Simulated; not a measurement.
# How the conductance of TaN/GaN/Mo changes with thickness, part 3 of 6

How fast does the current through TaN/GaN/Mo fall with each added layer? The lower electrode is TaN rock salt(001), the upper one Mo bcc(001); the barrier is GaN rock salt(001) (non-polar). In the first transport cell, after relaxation, the nearest pair of electrode and barrier is N–Ga at 2.14 Å, along the normal, at the lower face and Mo–N at 2.10 Å, along the normal, at the upper one. All share a net of side 3.125 Å, which strains the lower electrode by +0.0 %, the upper one by -0.8 % and the barrier by +3.5 %, against typed lattice constants near PBE's. The first steps treat the bulk electrodes alone.

PBE DFT, plane waves, PAW files (the session's first sound run).

So far. Step 4 (Relaxation): The largest force component on a free atom ends at 0.0094 eV/Å. At one or more of this run's solves the program warned of density in the dipole ramp over its bound, where dipole, forces and levels can be off.

### Step 5. The open system: T(E)

This step: PBE DFT, plane waves, PAW files; ballistic transmission by layer matching between semi-infinite leads.

System of this step: TaN/GaN/Mo. The cell holds 43 atoms: 16 N, 12 Ta, 4 Ga and 11 Mo. Its edges and angles: a = 3.125 Å, b = 3.125 Å, c = 64.593 Å, α = 90.0°, β = 90.0°, γ = 90.0°. Regions: left electrode, 24 atoms (12 N and 12 Ta); barrier, 8 atoms (4 N and 4 Ga); right electrode, 11 atoms (11 Mo). Vacuum lies along c.

The relaxed core is set between ideal electrode layers (this cell holds 4 atomic planes between the electrodes; where that differs from the relaxed slab, whole periods were copied in or cut out without a new relaxation), which the solver continues as semi-infinite leads. A wide energy window on a coarse mesh (12×12) shows where the Fermi level lies against the barrier's bands; the projected density of states shows how far the metals' states reach in.

Contents of input.yaml:

```yaml
crystal:
  lattice:
    - [3.125, 0.0, 0.0]
    - [0.0, 3.125, 0.0]
    - [0.0, 0.0, 64.592904351]
  atoms:
    - { symbol: "N", position: [0.5, 0.5, 0.1083710366] }
    - { symbol: Ta, position: [0.0, 0.0, 0.1083710366] }
    - { symbol: "N", position: [0.0, 0.0, 0.1425702272] }
    - { symbol: Ta, position: [0.5, 0.5, 0.1425702272] }
    - { symbol: "N", position: [0.5, 0.5, 0.1767694178] }
    - { symbol: Ta, position: [0.0, 0.0, 0.1767694178] }
    - { symbol: "N", position: [0.0, 0.0, 0.2109686085] }
    - { symbol: Ta, position: [0.5, 0.5, 0.2109686085] }
    - { symbol: "N", position: [0.5, 0.5, 0.2451677991] }
    - { symbol: Ta, position: [0.0, 0.0, 0.2451677991] }
    - { symbol: "N", position: [0.0, 0.0, 0.2793669898] }
    - { symbol: Ta, position: [0.5, 0.5, 0.2793669898] }
    - { symbol: "N", position: [0.5, 0.5, 0.3135661804] }
    - { symbol: Ta, position: [0.0, 0.0, 0.3135661804] }
    - { symbol: "N", position: [0.0, 0.0, 0.347765371] }
    - { symbol: Ta, position: [0.5, 0.5, 0.347765371] }
    - { symbol: "N", position: [0.5, 0.5, 0.3819645617] }
    - { symbol: Ta, position: [0.0, 0.0, 0.3819645617] }
    - { symbol: "N", position: [0.0, 0.0, 0.4161637523] }
    - { symbol: Ta, position: [0.5, 0.5, 0.4161637523] }
    - { symbol: "N", position: [0.5, 0.5, 0.4503629429] }
    - { symbol: Ta, position: [0.0, 0.0, 0.4503629429] }
    - { symbol: "N", position: [0.0, 0.0, 0.4873994204] }
    - { symbol: Ta, position: [0.5, 0.5, 0.4837651976] }
    - { symbol: "N", position: [0.5, 0.5, 0.5183574425] }
    - { symbol: Ga, position: [0.0, 0.0, 0.5204965742] }
    - { symbol: "N", position: [0.0, 0.0, 0.5517412243] }
    - { symbol: Ga, position: [0.5, 0.5, 0.5523676671] }
    - { symbol: "N", position: [0.5, 0.5, 0.5841442256] }
    - { symbol: Ga, position: [0.0, 0.0, 0.5844019388] }
    - { symbol: "N", position: [0.0, 0.0, 0.6153751902] }
    - { symbol: Ga, position: [0.5, 0.5, 0.6183032067] }
    - { symbol: Mo, position: [0.0, 0.0, 0.6478191948] }
    - { symbol: Mo, position: [0.5, 0.5, 0.6697118107] }
    - { symbol: Mo, position: [0.0, 0.0, 0.6943692721] }
    - { symbol: Mo, position: [0.5, 0.5, 0.7190267335] }
    - { symbol: Mo, position: [0.0, 0.0, 0.7436841949] }
    - { symbol: Mo, position: [0.5, 0.5, 0.7683416563] }
    - { symbol: Mo, position: [0.0, 0.0, 0.7929991178] }
    - { symbol: Mo, position: [0.5, 0.5, 0.8176565792] }
    - { symbol: Mo, position: [0.0, 0.0, 0.8423140406] }
    - { symbol: Mo, position: [0.5, 0.5, 0.866971502] }
    - { symbol: Mo, position: [0.0, 0.0, 0.8916289634] }
kpoints:
  mp_grid: { grid: [10, 10, 1] }
scf:
  occupations: { method: fermi_dirac, width: 0.1 }
  max_iter: 150
hamiltonian:
  xc: pbe
output:
  transmission:
    kmesh: [12, 12]
    e_range: [-3, 3]
    de: 0.1
    leads: [[10, 12], [37, 38]]
  dos: { projected: true, e_range: [-6, 5], de: 0.05 }
  write_potential: true
  write_density: true
  volumetric_format: npy
  elf: true
```

Command:

```console
$ dft run input.yaml --threads 4 --pin off --max-ram 10240MiB --backend cpu --events-out ev --progress --plain --runs-dir out
```

Numbers of over 12 decimals in the logs are rounded to 6 here.

The program printed:

```text
[...]
Crystal: 43 atoms, lattice volume = 630.790 Å³
Basis set: ecut = 420 eV, 12439 PW (Γ)
Bands: 266, of which v1, the nominal top of the filled ones, is band 221 counted from 1 (220 counted from 0)
Symmetry: 8 space group operations
[...]
k-points: 21 of 100
[...]
SCF iter   1: F=—  HF=-194995.468043 eV  |F-HF|=—  |Δ(HF+E_count)|=         —  Δρ=8.91e-3  dr2=2.22e1  ethr=1.77e-3  ⟨swp⟩=7.6  Hψ=25442  notcnv=0
[...]
SCF iter  11: F=-194995.251365 eV  HF=-194995.251365 eV  |F-HF|=6.10e-8  |Δ(HF+E_count)|=   1.18e-8  Δρ=1.53e-6  dr2=6.07e-8  ethr=2.26e-11  ⟨swp⟩=3.2  Hψ=11292  notcnv=0
SCF 1 converged in 11 iterations: F = -194995.251365 eV  dr2 = 6.07e-8
[...]
transmission: 186 of 1848 steps passed
transmission: 370 of 1848 steps passed
[...]
transmission: 1848 of 1848 steps passed
WARN: The output density's exchange-correlation potential varies sharply where the density is thin. Do not read a vacuum level from v_tot or v_xc, or from such a field of the output density. On a cell that repeats whose density bears no net charge and no dipole along the vacuum's axis use v_es (v_loc + v_h of the components); under efield.dipole_correction with no amplitude use v_es + v_field, which holds any externa [...]
SCF converged after 11 iterations
Free energy (F): -194995.251365 eV
[...]
Internal energy: -194994.564154 eV  (E = F + TS)
E sigma→0 (E₀):  -194994.907759 eV
Entropy (-TS):   -0.687211 eV (-15.982 meV/atom)
Fermi energy:    15.522574 eV
[...]
--- Band table (eV; the first three rows and the last of 21) ---
  k-point 0: bands = [... 217 lower, 14.5174, 14.5174, 14.5209, 14.6831, 14.6831, 14.8561, 14.8597, 14.8726, ... 41 higher]
  k-point 1: bands = [... 217 lower, 14.3311, 14.4030, 14.5849, 14.6473, 14.7604, 14.8442, 14.8603, 14.9340, ... 41 higher]
  k-point 2: bands = [... 217 lower, 14.5712, 14.6525, 14.6690, 14.7278, 14.7667, 14.8438, 14.8600, 15.1524, ... 41 higher]
  k-point 20: bands = [... 217 lower, 15.5144, 15.5414, 15.7207, 15.7207, 16.4899, 16.4899, 16.6071, 16.6071, ... 41 higher]
--- Transmission ---
  basis      : 89 plane waves across, 66 finite elements along
  points     : 28, standing for a mesh of 12 x 12
  energies   : 61 from -3.000000 to 3.000000 eV about the Fermi level, 0.100000 eV apart; the leads are filled to 0.000000 eV, and channels, transmission and decay are at 0.000000 eV
  crystal 0  : N1Ta1, at the sites [10, 12], period 2.2090 Å, over 24.30 Å; its Hamiltonian steps by up to 13.0 meV
    offset         : up to 0.0000 Å between an atom of the period and one for which it stands
    channels       : 1.944444e0 a spin
    conductance    : none, the energies end too early or step too widely for 300 K: set another output.transmission.e_range or a lower de, or, where they end at an eighth of basis.ecutwfc, a higher one
    slowest decay  : 0.0133 /Å at (0.5000, 0.3333)
  crystal 1  : Mo1, at the sites [37, 38], period 1.5927 Å, over 15.93 Å; its Hamiltonian steps by up to 28.0 meV: too much for a lead, lay more layers or, if its atoms are ordered, name the step of that order
[...]
channels       : 1.458333e0 a spin
[...]
slowest decay  : 0.0065 /Å at (0.2500, 0.1667)
  junction   : crystal 0 to crystal 1, 18.45 to 49.53 Å
    transmission   : 5.992669e-3 a spin
[...]
```

The job ended after 7.6 min (4 threads of Arm Neoverse V1, shared host; peak memory 5.7 GiB; 29 min of CPU time).

Numbers from this step:

| Property | Result |
| --- | --- |
| free energy | -194995.2514 eV |
| Fermi energy | 15.52 eV |
| level to which the leads are filled | 0 eV from the Fermi level |
| transmission at the Fermi level (a spin, zone mean) | 0.005993 |
| channels of the lower lead | 1.944 |
| channels of the upper lead | 1.458 |
| potential step in the lower lead | 13 meV |
| potential step in the upper lead | 28 meV |

One spin. The transmission, zone mean by energy, zero at the Fermi level:

```csv
energy (eV),"transmission, zone mean"
-3.00,0.0358
-2.90,0.0756
-2.80,0.0678
-2.60,0.0298
-2.40,0.0516
-2.20,0.0351
-2.00,0.0648
-1.80,0.0386
-1.60,0.0214
-1.30,0.00587
-1.10,0.00309
-0.90,0.00178
-0.70,0.00204
-0.50,0.00259
-0.30,0.00878
-0.10,0.0145
0.00,0.00599
0.10,0.00846
0.30,0.0120
0.50,0.0111
0.70,0.0244
0.90,0.0381
1.10,0.0513
1.30,0.0984
1.60,0.229
1.80,0.245
2.00,0.321
2.10,0.372
2.20,0.264
2.40,0.314
2.60,0.228
2.80,0.168
3.00,0.276
```

One spin. The open channels, zone mean by energy, zero at the Fermi level:

```csv
energy (eV),lower lead,upper lead
-3.00,0.576,2.42
-2.70,0.799,2.02
-2.40,0.910,1.58
-2.10,1.02,1.99
-1.90,1.17,2.74
-1.60,1.31,2.99
-1.30,1.36,2.03
-1.00,1.61,1.93
-0.70,1.64,1.68
-0.40,1.78,1.51
-0.10,1.97,1.54
0.00,1.94,1.46
0.10,1.96,1.43
0.40,1.93,2.18
0.70,2.15,2.51
1.00,2.65,2.65
1.30,2.65,2.49
1.60,3.05,2.42
1.90,3.33,2.35
2.10,2.75,2.38
2.40,2.64,2.75
2.70,2.08,2.08
3.00,2.17,2.36
```

Transmission over k1 and k2. At 0.0000 eV from the Fermi level; zeros and values more than six decades under the largest are shown at that floor.

log10 of the mean of each cell; the least values stand at a floor. Values, 12 rows by 12 columns:
```
-2.0 -2.9 -7.0 -7.0 -7.0 -3.2 -1.4 -3.2 -7.0 -7.0 -7.0 -2.9
-7.0 -7.0 -7.0 -7.0 -7.0 -3.4 -3.6 -3.4 -7.0 -7.0 -7.0 -7.0
-7.0 -7.0 -7.0 -7.0 -7.0 -2.4 -5.4 -2.4 -7.0 -7.0 -7.0 -7.0
-1.7 -7.0 -7.0 -7.0 -7.0 -2.5 -4.4 -2.5 -7.0 -7.0 -7.0 -7.0
-2.8 -3.2 -3.4 -2.4 -2.5 -1.7 -1.0 -1.7 -2.5 -2.4 -3.4 -3.2
-7.0 -1.4 -3.6 -5.4 -4.4 -1.0 -3.8 -1.0 -4.4 -5.4 -3.6 -1.4
-2.8 -3.2 -3.4 -2.4 -2.5 -1.7 -1.0 -1.7 -2.5 -2.4 -3.4 -3.2
-1.7 -7.0 -7.0 -7.0 -7.0 -2.5 -4.4 -2.5 -7.0 -7.0 -7.0 -7.0
-7.0 -7.0 -7.0 -7.0 -7.0 -2.4 -5.4 -2.4 -7.0 -7.0 -7.0 -7.0
-7.0 -7.0 -7.0 -7.0 -7.0 -3.4 -3.6 -3.4 -7.0 -7.0 -7.0 -7.0
-2.0 -2.9 -7.0 -7.0 -7.0 -3.2 -1.4 -3.2 -7.0 -7.0 -7.0 -2.9
-3.2 -2.0 -7.0 -7.0 -1.7 -2.8 -7.0 -2.8 -1.7 -7.0 -7.0 -2.0
```
Columns: k1 (b1) from -0.5 to 0.417; rows upwards: k2 (b2) from -0.5 to 0.417.

Open channels of the lower lead over k1 and k2. At 0.0000 eV from the Fermi level.

Ten even steps from '0' (0.00) to '9' (3.00):
```
666663936666
066696969666
666963636966
669666666696
636366666363
099666666699
636366666363
669666666696
666963636966
066696969666
666663936666
660666066606
```
Columns: k1 (b1) from -0.5 to 0.417; rows upwards: k2 (b2) from -0.5 to 0.417.

Open channels of the upper lead over k1 and k2. At 0.0000 eV from the Fermi level.

Ten even steps from '0' (0.00) to '9' (4.00):
```
550007970005
000005750000
000005550000
500055555000
975559995557
997559995579
975559995557
500055555000
000005550000
000005750000
550007970005
550059995005
```
Columns: k1 (b1) from -0.5 to 0.417; rows upwards: k2 (b2) from -0.5 to 0.417.

Projected DOS an atom over height of the atomic layer and energy from the Fermi level. Layers: TaN TaN TaN TaN TaN TaN TaN TaN TaN TaN TaN TaN GaN GaN GaN GaN Mo Mo Mo Mo Mo Mo Mo Mo Mo Mo Mo; projections on atoms miss part of the total, and the computed bands can run out at the top of the range; a column is the mean of 2 neighbouring layers, the last of those left over.

Values in states/eV, 22 rows by 14 columns, each cell a mean:
```
0.95 0.81 0.84 0.82 0.91 0.73 0.19 0.19 1.16 1.49 1.42 1.45 1.39 1.62
0.84 0.68 0.64 0.68 0.64 0.69 0.15 0.16 1.06 1.44 1.32 1.36 1.56 2.62
0.63 0.59 0.53 0.53 0.56 0.51 0.15 0.18 0.86 1.07 1.14 1.08 1.24 1.45
0.58 0.50 0.50 0.50 0.49 0.50 0.10 0.11 0.66 0.83 0.99 0.91 0.85 1.25
0.60 0.43 0.42 0.43 0.43 0.40 0.10 0.14 0.67 0.58 0.63 0.64 0.63 1.78
0.54 0.40 0.39 0.37 0.39 0.36 0.07 0.18 1.27 0.69 0.57 0.56 0.52 1.88
0.47 0.35 0.37 0.37 0.35 0.36 0.05 0.13 1.01 0.60 0.54 0.56 0.60 2.59
0.38 0.35 0.34 0.35 0.34 0.35 0.03 0.08 0.55 0.59 0.53 0.60 0.58 1.61
0.32 0.35 0.34 0.33 0.36 0.30 0.04 0.10 0.75 0.89 0.81 0.80 0.86 1.36
0.24 0.25 0.26 0.26 0.25 0.24 0.10 0.29 1.12 1.59 1.60 1.58 1.30 1.45
0.23 0.22 0.22 0.23 0.21 0.23 0.33 0.46 0.91 1.22 1.35 1.41 1.22 1.41
0.22 0.27 0.27 0.26 0.26 0.26 0.57 0.52 1.17 1.00 1.03 1.00 1.21 1.27
0.13 0.17 0.16 0.17 0.17 0.20 0.62 0.47 1.30 1.32 1.29 1.29 1.46 1.26
0.13 0.17 0.17 0.15 0.16 0.20 0.52 0.45 1.45 1.69 1.79 1.80 1.78 1.07
0.09 0.11 0.12 0.13 0.14 0.19 0.66 0.49 1.25 1.38 1.23 1.21 1.62 1.27
0.07 0.08 0.07 0.07 0.08 0.15 0.49 0.45 1.05 1.01 1.05 1.01 1.18 0.67
0.12 0.07 0.08 0.09 0.10 0.25 0.64 0.60 1.25 1.35 1.29 1.37 1.34 0.44
0.20 0.09 0.08 0.08 0.08 0.23 0.40 0.44 1.06 1.38 1.52 1.38 1.36 0.35
0.51 0.22 0.17 0.14 0.14 0.31 0.35 0.44 0.86 0.95 0.97 1.08 0.82 0.20
0.56 0.27 0.26 0.28 0.24 0.32 0.20 0.25 0.42 0.57 0.72 0.65 0.37 0.08
0.85 0.36 0.36 0.37 0.36 0.55 0.26 0.26 0.20 0.15 0.15 0.13 0.12 0.04
0.84 0.53 0.58 0.57 0.57 0.91 0.35 0.29 0.16 0.11 0.09 0.09 0.09 0.03
```
Columns: height of the atomic layer (Å) from 8.1 to 57.6 (not evenly spaced); rows upwards: energy from the Fermi level (eV) from -6 to 1.8.

Valence density in the ca plane at fractional y = 0.000, with atoms of Ta and N and Ga and Mo within 0.2 Å of it. It is the smooth field of the valence electrons, not physical close to the nuclei.

Values in e/Å³, 5 rows by 16 columns, each cell a mean:
```
0.0 0.0 0.0 0.0 0.0 0.1 2.2 2.9 0.9 2.1 0.9 3.7 1.0 2.0 0.9 2.8
0.0 0.0 0.0 0.0 0.0 0.0 0.4 0.5 0.3 0.4 0.3 0.7 0.3 0.4 0.3 0.5
0.0 0.0 0.0 0.0 0.0 0.0 0.2 0.2 0.2 0.2 0.2 0.2 0.2 0.2 0.2 0.2
0.0 0.0 0.0 0.0 0.0 0.1 0.8 1.1 0.4 0.7 0.4 1.4 0.4 0.7 0.4 1.1
0.0 0.0 0.0 0.0 0.0 0.1 2.6 3.2 1.1 2.7 1.1 4.1 1.2 2.6 1.2 3.1
```
Columns run along c (16.0 Å, from fractional 0.00 to 0.25 of the cell), rows up along a (3.1 Å). Atoms in or near the plane, at fractional coordinates: Ta at (0.11, 0.00), N at (0.14, 0.00), Ta at (0.18, 0.00), N at (0.21, 0.00), Ta at (0.25, 0.00).

Electrostatic potential energy in the ca plane at fractional y = 0.000, with atoms of Ta and N and Ga and Mo within 0.2 Å of it. With pseudopotentials it is smooth inside the atoms' cores, unlike the true potential.

Values in eV, 5 rows by 16 columns, each cell a mean:
```
 -5  -2  -8  -3  -2  -4  -4  -9 -20 -38  12 -20 -38  13  -8 -45
 10  11  16  16  11  10  16  15   9   5  16   9   5  16  12   3
 15  16  16  16  16  16  17  16  15  15  16  16  15  16  16  15
  4   7  12  14   7   5  13  12   2  -6  15   2  -7  15   7 -10
 -6  -3 -19 -11  -4  -5 -12 -19 -28 -46  11 -27 -47  12 -14 -54
```
Columns run along c (16.0 Å, from fractional 0.51 to 0.76 of the cell; values clipped at the 3rd and 97th percentile), rows up along a (3.1 Å). Atoms in or near the plane, at fractional coordinates: Ga at (0.52, 0.00), N at (0.55, 0.00), Ga at (0.58, 0.00), N at (0.62, 0.00), Mo at (0.65, 0.00), Mo at (0.69, 0.00), Mo at (0.74, 0.00).

ELF in the ca plane at fractional y = 0.000, with atoms of Ta and N and Ga and Mo within 0.2 Å of it. It is the smooth field of the valence electrons, not physical close to the nuclei.

Ten even steps from '0' (0.03) to '9' (0.81), each cell a mean:
```
10002696697210014985872787832426878523327878
11112489985111112799851477534533676335424675
11111135531011110245421122245543212345542212
01100001100001100001111334454455434554455434
01110012210011100012211222344444223454454223
11111268863111111478631244335542343245532333
11012599996210013898962688733425888424326888
10102693398200014962783765842326748613227658
```
Columns run along c (16.0 Å, from fractional 0.51 to 0.76 of the cell), rows up along a (3.1 Å). Atoms in or near the plane, at fractional coordinates: Ga at (0.52, 0.00), N at (0.55, 0.00), Ga at (0.58, 0.00), N at (0.62, 0.00), Mo at (0.65, 0.00), Mo at (0.69, 0.00), Mo at (0.74, 0.00).

At the Fermi level the transmission is 0.0060, as a zone mean for one spin on this coarse mesh. At the Fermi level the layers of this cell's barrier hold from 0.073 to 0.23 states an eV and atom: none is empty there, through tails of the electrodes' states or through bands of its own. In the worse lead the potential repeats within 28 meV, which the program flags as too much for a lead, so G carries that doubt.

[end of part 3 of 6]

[Logs are printed without paths, hosts, clocks, repeated set-up lines and the standing remarks that a program may print on its own settings, such as how far it seeks lower states.]

[Hosts, paths, dates, database ids (printed as entryN), source tags and the programs' standing remarks are cut or masked in the printed files.]
